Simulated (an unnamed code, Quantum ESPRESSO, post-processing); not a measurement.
Entries from a set of simulations; values are calculated unless marked as measured.

```
! title: vacuum gap of 3.5 Å between two Ta(100) faces: ballistic transmission
! method: plane-wave DFT, PBE, JTH PAW pseudopotentials (and 3 further levels or steps)
! program: Quantum ESPRESSO 7.5, the unnamed code and post-processing
! settings of one run: cutoff 45 Ry, smearing, Marzari-Vanderbilt smearing, smearing width 0.01 Ry, SCF threshold 1.00e-7 Ry, jth-pbe-2.0 potentials, 7×7×1 k-mesh, mpi ranks 4, pools 2, omp threads 1
! notes: Points with over 2.5 times the mean carry 38 % of T, so the mean leans on few points, and the mesh was not tested. The geometry is as built, not relaxed, and the leads are short. Semilocal functionals lack the image potential in a vacuum gap. Spin-orbit coupling is left out; depending on the atoms that carry the levels of interest, it can split and shift them by tenths of an eV to an eV or more.
! conductance from T at the Fermi level, a cell (G₀ = 2e²/h): 0.532 G₀
! conductance per area: 374 S/μm²
! lead channels per spin: 2.60
! the same conductance by the unnamed code: 0.522 G₀
CELL_PARAMETERS angstrom
3.32000 0.00000 0.00000
0.00000 3.32000 0.00000
0.00000 0.00000 35.04000
ATOMIC_POSITIONS crystal
Ta 0.00000 0.00000 0.00000
Ta 0.50000 0.50000 0.04737
Ta 0.00000 0.00000 0.09475
Ta 0.50000 0.50000 0.14212
Ta 0.00000 0.00000 0.18950
Ta 0.50000 0.50000 0.23687
Ta 0.00000 0.00000 0.28425
Ta 0.50000 0.50000 0.33162
Ta 0.00000 0.00000 0.37900
Ta 0.50000 0.50000 0.42637
Ta 0.00000 0.00000 0.52626
Ta 0.50000 0.50000 0.57363
Ta 0.00000 0.00000 0.62100
Ta 0.50000 0.50000 0.66838
Ta 0.00000 0.00000 0.71575
Ta 0.50000 0.50000 0.76313
Ta 0.00000 0.00000 0.81050
Ta 0.50000 0.50000 0.85788
Ta 0.00000 0.00000 0.90525
Ta 0.50000 0.50000 0.95263
```

Measured cost of this study's runs, whether or not they are used above (PBE, Ta, 20 atoms), on shared hosts:

| program | run | k-mesh | cutoff | hardware | wall time |
| --- | --- | --- | --- | --- | --- |
| unnamed code | SCF and transmission | 7×7×1 | 420 eV | 4 threads of Arm Neoverse V2 | 28 s |

Each time is that of one step. Some steps read the files of earlier runs, which need not all be listed here.

[Logs are printed without paths, hosts, clocks, repeated set-up lines and the standing remarks that a program may print on its own settings, such as how far it seeks lower states.]

[Hosts, paths, dates, database ids (printed as entryN), source tags and the programs' standing remarks are cut or masked in the printed files.]

[Maps of the electrostatic potential energy from the unnamed code leave out the sawtooth potential of an applied field or a dipole correction, so their vacuum need not be flat; planar profiles and work functions include it.]
